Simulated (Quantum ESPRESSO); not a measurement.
# Band extrema and thermoelectric coefficients of AlGaN2 ([0001] superlattice of 2 + 2 bilayers, cell built by hand), part 5 of 7

Wanted: the gap, valleys, effective masses and constant-relaxation-time transport of AlGaN2 ([0001] superlattice of 2 + 2 bilayers, cell built by hand).

Quantum ESPRESSO 7.5; DFT PBEsol, scalar-relativistic, plane waves, GBRV ultrasoft pseudopotentials.

So far, gap on the ground-state mesh (eV): step 2 (a first look on a coarse mesh) 2.73; step 3 (relaxation) 2.72. The relaxed cell has a = 3.147, c = 10.186 Å (conventional setting).

The structure was built from a prototype and need not be the compound's stable phase.

## (6) Bands along a path

The levels are followed along a path through the zone.

A path through the symmetry points, for the eye.

File bands.in:

```
&CONTROL
  verbosity = 'high'
  calculation = 'bands'
  prefix      = 'x'
  outdir      = './tmp'
  pseudo_dir  = './pseudo'
/
&SYSTEM
  nbnd = 46
  ibrav       = 0
  nat         = 8
  ntyp        = 3
  ecutwfc     = 45.0
  ecutrho     = 270.0
  occupations = 'fixed'
/
&ELECTRONS
  diago_full_acc = .true.
  diago_thr_init = 1.0d-9
  conv_thr         = 1.0d-12
  mixing_beta      = 0.7
  electron_maxstep = 100
/
ATOMIC_SPECIES
 Ga     69.7230  Ga.upf
 Al     26.9815  Al.upf
 N      14.0070  N.upf
CELL_PARAMETERS angstrom
     3.147260835    0.000000000    0.000000000
    -1.573630418    2.725607836    0.000000000
     0.000000000    0.000000000   10.186473753
ATOMIC_POSITIONS crystal
 Ga     0.333333333   0.666666667  -0.003573580
 Ga     0.666666667   0.333333333   0.252428669
 Al     0.333333333   0.666666667   0.501846374
 Al     0.666666667   0.333333333   0.745540454
 N      0.333333333   0.666666667   0.188552451
 N      0.666666667   0.333333333   0.445164408
 N      0.333333333   0.666666667   0.688162608
 N      0.666666667   0.333333333   0.931878617
K_POINTS crystal
 75
   0.000000000  0.000000000  0.000000000 1
   0.062500000  0.000000000  0.000000000 1
   0.125000000  0.000000000  0.000000000 1
   0.187500000  0.000000000  0.000000000 1
   0.250000000  0.000000000  0.000000000 1
   0.312500000  0.000000000  0.000000000 1
   0.375000000  0.000000000  0.000000000 1
   0.437500000  0.000000000  0.000000000 1
      [... 67 more points cut here ...]
```

On the command line:

```bash
$ OMP_NUM_THREADS=1 mpirun -n 4 pw.x -nk 4 -in bands.in > bands.out
```

Log:

```text
[banner, memory and clock lines left out]
Program PWSCF v.7.5

     Atomic positions and unit cell read from directory:
     ./tmp/x.save/

     Message from routine setup:
     using ibrav=0 with symmetry is DISCOURAGED, use correct ibrav instead

     G-vector sticks info

     bravais-lattice index     =            0
     lattice parameter (alat)  =       5.9475  a.u.
     unit-cell volume          =     589.6802 (a.u.)^3
     number of atoms/cell      =            8
     number of atomic types    =            3
     number of electrons       =        64.00
     number of Kohn-Sham states=           46
     kinetic-energy cutoff     =      45.0000  Ry
     charge density cutoff     =     270.0000  Ry
     Exchange-correlation= SLA  PW   PSX  PSC
                           (   1   4  10   8   0   0   0)

     celldm(1)=   5.947461  celldm(2)=   0.000000  celldm(3)=   0.000000
     celldm(4)=   0.000000  celldm(5)=   0.000000  celldm(6)=   0.000000

     crystal axes: (cart. coord. in units of alat)
               a(1) = (   1.000000   0.000000   0.000000 )
               a(2) = (  -0.500000   0.866025   0.000000 )
               a(3) = (   0.000000   0.000000   3.236616 )

     reciprocal axes: (cart. coord. in units 2 pi/alat)
               b(1) = (  1.000000  0.577350 -0.000000 )
               b(2) = (  0.000000  1.154701  0.000000 )
               b(3) = (  0.000000 -0.000000  0.308965 )

     PseudoPot. # 1 for Ga read from file:
     ./pseudo/Ga.upf
     Pseudo is Ultrasoft + core correction, Zval = 19.0
     Using radial grid of  871 points,  6 beta functions with:
                l(1) =   0
                l(2) =   0
                l(3) =   1
                l(4) =   1
                l(5) =   2
                l(6) =   2
     Q(r) pseudized with  8 coefficients,  rinner =    1.250   1.250   1.250
                                                       1.250   1.250

     PseudoPot. # 2 for Al read from file:
     ./pseudo/Al.upf
     Pseudo is Ultrasoft + core correction, Zval =  3.0
     Using radial grid of  893 points,  3 beta functions with:
                l(1) =   0
                l(2) =   1
                l(3) =   2
     Q(r) pseudized with  8 coefficients,  rinner =    0.900   0.900   0.900
                                                       0.900   0.900

     PseudoPot. # 3 for N  read from file:
     ./pseudo/N.upf
     Pseudo is Ultrasoft + core correction, Zval =  5.0
     Using radial grid of  729 points,  4 beta functions with:
                l(1) =   0
                l(2) =   0
                l(3) =   1
                l(4) =   1
     Q(r) pseudized with  8 coefficients,  rinner =    0.900   0.900   0.900

     atomic species   valence    mass     pseudopotential
     Ga               19.00    69.72300     Ga( 1.00)
     Al                3.00    26.98150     Al( 1.00)
     N                 5.00    14.00700     N ( 1.00)

      6 Sym. Ops. (no inversion) found

   Cartesian axes

     site n.     atom                  positions (alat units)
         1        Ga     tau(   1) = (  -0.0000000   0.5773503  -0.0115663  )
         2        Ga     tau(   2) = (   0.5000000   0.2886751   0.8170146  )
         3        Al     tau(   3) = (  -0.0000000   0.5773503   1.6242838  )
         4        Al     tau(   4) = (   0.5000000   0.2886751   2.4130279  )
         5        N      tau(   5) = (  -0.0000000   0.5773503   0.6102718  )
         6        N      tau(   6) = (   0.5000000   0.2886751   1.4408261  )
         7        N      tau(   7) = (  -0.0000000   0.5773503   2.2273179  )
         8        N      tau(   8) = (   0.5000000   0.2886751   3.0161329  )

   Crystallographic axes

     site n.     atom                  positions (cryst. coord.)
         1        Ga     tau(   1) = (  0.3333333  0.6666667 -0.0035736  )
         2        Ga     tau(   2) = (  0.6666667  0.3333333  0.2524287  )
         3        Al     tau(   3) = (  0.3333333  0.6666667  0.5018464  )
         4        Al     tau(   4) = (  0.6666667  0.3333333  0.7455405  )
         5        N      tau(   5) = (  0.3333333  0.6666667  0.1885525  )
         6        N      tau(   6) = (  0.6666667  0.3333333  0.4451644  )
         7        N      tau(   7) = (  0.3333333  0.6666667  0.6881626  )
         8        N      tau(   8) = (  0.6666667  0.3333333  0.9318786  )

     number of k points=    75
                       cart. coord. in units 2pi/alat
        k(    1) = (   0.0000000   0.0000000   0.0000000), wk =   0.0266667
        k(    2) = (   0.0625000   0.0360844   0.0000000), wk =   0.0266667
        k(    3) = (   0.1250000   0.0721688   0.0000000), wk =   0.0266667
        k(    4) = (   0.1875000   0.1082532   0.0000000), wk =   0.0266667
        k(    5) = (   0.2500000   0.1443376   0.0000000), wk =   0.0266667
        k(    6) = (   0.3125000   0.1804220   0.0000000), wk =   0.0266667
        [...]

                       cryst. coord.
        k(    1) = (   0.0000000   0.0000000   0.0000000), wk =   0.0266667
        k(    2) = (   0.0625000  -0.0000000   0.0000000), wk =   0.0266667
        k(    3) = (   0.1250000  -0.0000000   0.0000000), wk =   0.0266667
        k(    4) = (   0.1875000  -0.0000000   0.0000000), wk =   0.0266667
        k(    5) = (   0.2500000  -0.0000000   0.0000000), wk =   0.0266667
        k(    6) = (   0.3125000  -0.0000000   0.0000000), wk =   0.0266667
        [...]

     Dense  grid:    44261 G-vectors     FFT dimensions: (  32,  32, 108)

     Smooth grid:    24011 G-vectors     FFT dimensions: (  25,  25,  90)

     Dynamical RAM for                 wfc:       2.11 MB

     Dynamical RAM for     wfc (w. buffer):       2.11 MB

     Dynamical RAM for           str. fact:       2.03 MB

     Dynamical RAM for           local pot:       0.00 MB

     Dynamical RAM for          nlocal pot:       3.94 MB

     Dynamical RAM for                qrad:       3.96 MB

     Dynamical RAM for          rho,v,vnew:       4.56 MB

     Dynamical RAM for           G-vectors:       2.72 MB

     Dynamical RAM for          h,s,v(r/c):       0.39 MB

     Dynamical RAM for          <psi|beta>:       0.06 MB

     Dynamical RAM for                 psi:       4.22 MB

     Dynamical RAM for                hpsi:       4.22 MB

     Dynamical RAM for                spsi:       4.22 MB

     Dynamical RAM for      wfcinit/wfcrot:       4.27 MB

     Dynamical RAM for           addusdens:      32.59 MB

     The potential is recalculated from file :
     ./tmp/x.save/charge-density

     Starting wfcs are   48 randomized atomic wfcs

     Band Structure Calculation
     Davidson diagonalization with overlap

     Computing kpt #:     1  of    19 on this pool

     Computing kpt #:     2  of    19 on this pool

     Computing kpt #:     3  of    19 on this pool

     Computing kpt #:     4  of    19 on this pool

     Computing kpt #:     5  of    19 on this pool

     Computing kpt #:     6  of    19 on this pool

     Computing kpt #:     7  of    19 on this pool

     Computing kpt #:     8  of    19 on this pool

     Computing kpt #:     9  of    19 on this pool

     Computing kpt #:    10  of    19 on this pool

     Computing kpt #:    11  of    19 on this pool

     Computing kpt #:    12  of    19 on this pool

     Computing kpt #:    13  of    19 on this pool

     Computing kpt #:    14  of    19 on this pool

     Computing kpt #:    15  of    19 on this pool

     Computing kpt #:    16  of    19 on this pool

     Computing kpt #:    17  of    19 on this pool

     Computing kpt #:    18  of    19 on this pool

     Computing kpt #:    19  of    19 on this pool

     ethr =  1.00E-09,  avg # of iterations = 36.1

     End of band structure calculation

          k = 0.0000 0.0000 0.0000 (  3029 PWs)   bands (ev):

   -83.2561 -83.2505 -83.2505 -83.1497 -83.1463 -83.1463  -6.6866  -6.0535
    -5.8892  -4.9901  -4.1427  -4.1427  -4.0212  -4.0212  -3.9278  -3.8509
    -3.8509  -3.7263  -3.7263  -2.9792   2.3205   5.3312   5.4099   7.8529
     7.8529   8.2407   8.2407   8.6410   8.6410   8.9741   9.1396   9.1396
    11.8566  13.7692  14.3326  14.8666  17.9902  18.1124  18.9162  19.4032
    19.4032  19.7329  19.7329  19.8497  19.8497  20.8223

          k = 0.0625 0.0361 0.0000 (  3021 PWs)   bands (ev):

   -83.2560 -83.2506 -83.2505 -83.1495 -83.1464 -83.1463  -6.6436  -6.0255
    -5.8548  -4.9639  -4.1353  -4.1350  -4.0197  -4.0132  -3.9229  -3.8514
    -3.8396  -3.7337  -3.7264  -2.9512   2.3788   5.3253   5.4053   7.6252
     7.7904   8.0514   8.2071   8.3985   8.5727   8.8100   8.9598   9.0969
    12.1488  14.0004  14.5052  15.0402  17.8570  17.9144  18.6297  19.1297
    19.5235  19.6966  19.8418  19.8886  19.9665  20.8872

          k = 0.1250 0.0722 0.0000 (  3023 PWs)   bands (ev):

   -83.2559 -83.2508 -83.2506 -83.1494 -83.1466 -83.1464  -6.5207  -5.9475
    -5.7562  -4.8874  -4.1134  -4.1101  -4.0102  -3.9905  -3.9173  -3.8523
    -3.7993  -3.7479  -3.7261  -2.8711   2.5510   5.2781   5.3614   6.9988
     7.5894   7.6222   7.8571   8.1060   8.1436   8.3884   8.8547   8.9767
    12.7650  14.4981  14.8839  15.4387  17.4493  17.5420  18.1208  18.5385
    19.6105  19.8179  19.8399  20.1416  20.2862  20.6232

          k = 0.1875 0.1083 0.0000 (  3025 PWs)   bands (ev):

   -83.2558 -83.2512 -83.2507 -83.1493 -83.1469 -83.1465  -6.3378  -5.8364
    -5.6062  -4.7670  -4.0828  -4.0691  -3.9782  -3.9576  -3.9119  -3.8512
    -3.7884  -3.7244  -3.6886  -2.7479   2.8266   5.0920   5.1803   6.1263
     7.0031   7.3527   7.3892   7.4753   7.9468   8.1356   8.6767   8.8029
    13.4120  14.8361  15.1099  15.7528  17.0076  17.3772  17.6032  18.1194
    19.3914  19.6988  20.1643  20.3612  20.5697  20.7136

     [... levels at further points cut ...]
          k = 0.3333 0.5774 0.0000 (  2964 PWs)   bands (ev):

   -83.2557 -83.2512 -83.2511 -83.1493 -83.1470 -83.1469  -5.6992  -5.4120
    -4.7215  -4.0623  -3.9605  -3.9036  -3.8971  -3.8495  -3.8160  -3.7751
    -3.7635  -3.2021  -2.0940  -2.0388   3.1784   3.2096   3.8388   4.5722
     4.6113   4.8751   4.9031   6.2173   6.2501   6.3719   7.8212   7.8252
    13.8923  15.7657  15.7944  16.1419  16.2381  17.3434  17.8900  18.1079
    18.4649  18.7528  20.0226  20.1625  21.6144  22.4214

     XML data file, pseudopotentials, collected wavefunctions
```

Wall time 42 s (4 MPI ranks of Arm Neoverse V1, shared host); peak memory 0.09 GiB.

Electronic bands along the path, in eV, zero at the Fermi or highest occupied level of the dense run; v1 is the highest filled band, c1 the lowest empty one:

```
    point     v4     v3     v2     v1    c1    c2    c3    c4
        Γ  -0.50  -0.17   0.00   0.00  2.72  4.63  5.19  5.73
  halfway  -1.39  -1.27  -0.73  -0.53  4.79  5.57  5.79  6.62
        M  -1.86  -1.83  -1.78  -0.99  4.49  4.52  5.23  5.63
  halfway  -2.33  -1.89  -1.45  -1.43  5.17  5.41  5.55  6.66
        K  -2.89  -2.77  -1.32  -1.31  4.75  6.63  6.66  7.00
  halfway  -1.72  -1.70  -1.08  -0.91  5.33  5.92  6.20  7.00
        Γ  -0.50  -0.17   0.00   0.00  2.72  4.63  5.19  5.73
  halfway  -0.47  -0.47  -0.01  -0.01  3.04  4.44  5.11  5.76
        A  -0.44  -0.44  -0.02  -0.02  3.49  4.08  5.08  5.77
  halfway  -1.01  -0.96  -0.85  -0.64  4.63  5.21  6.42  6.62
        L  -1.76  -1.52  -1.35  -1.20  4.09  4.75  5.17  5.34
  halfway  -2.36  -2.34  -1.66  -1.52  4.84  5.40  6.41  6.71
        H  -2.17  -2.08  -1.98  -1.91  5.38  5.78  7.03  7.09
  halfway  -1.51  -1.27  -0.98  -0.82  5.17  5.78  6.63  6.79
        A  -0.44  -0.44  -0.02  -0.02  3.49  4.08  5.08  5.77
jump to L  -1.76  -1.52  -1.35  -1.20  4.09  4.75  5.17  5.34
  halfway  -2.02  -1.57  -1.50  -1.06  4.14  4.95  5.14  5.29
        M  -1.86  -1.83  -1.78  -0.99  4.49  4.52  5.23  5.63
jump to H  -2.17  -2.08  -1.98  -1.91  5.38  5.78  7.03  7.09
  halfway  -2.63  -2.60  -1.52  -1.51  4.96  6.36  6.80  6.84
        K  -2.89  -2.77  -1.32  -1.31  4.75  6.63  6.66  7.00
```

On this path the gap is direct, 2.72 eV, with the valence top at Γ and the conduction bottom at Γ.

[end of part 5 of 7]

[Launcher and loader lines and one remark on files are left out of these logs.]

[Logs are printed without paths, hosts, clocks, repeated set-up lines and the standing remarks that a program may print on its own settings, such as how far it seeks lower states.]

[Hosts, paths, dates, database ids (printed as entryN), source tags and the programs' standing remarks are cut or masked in the printed files.]
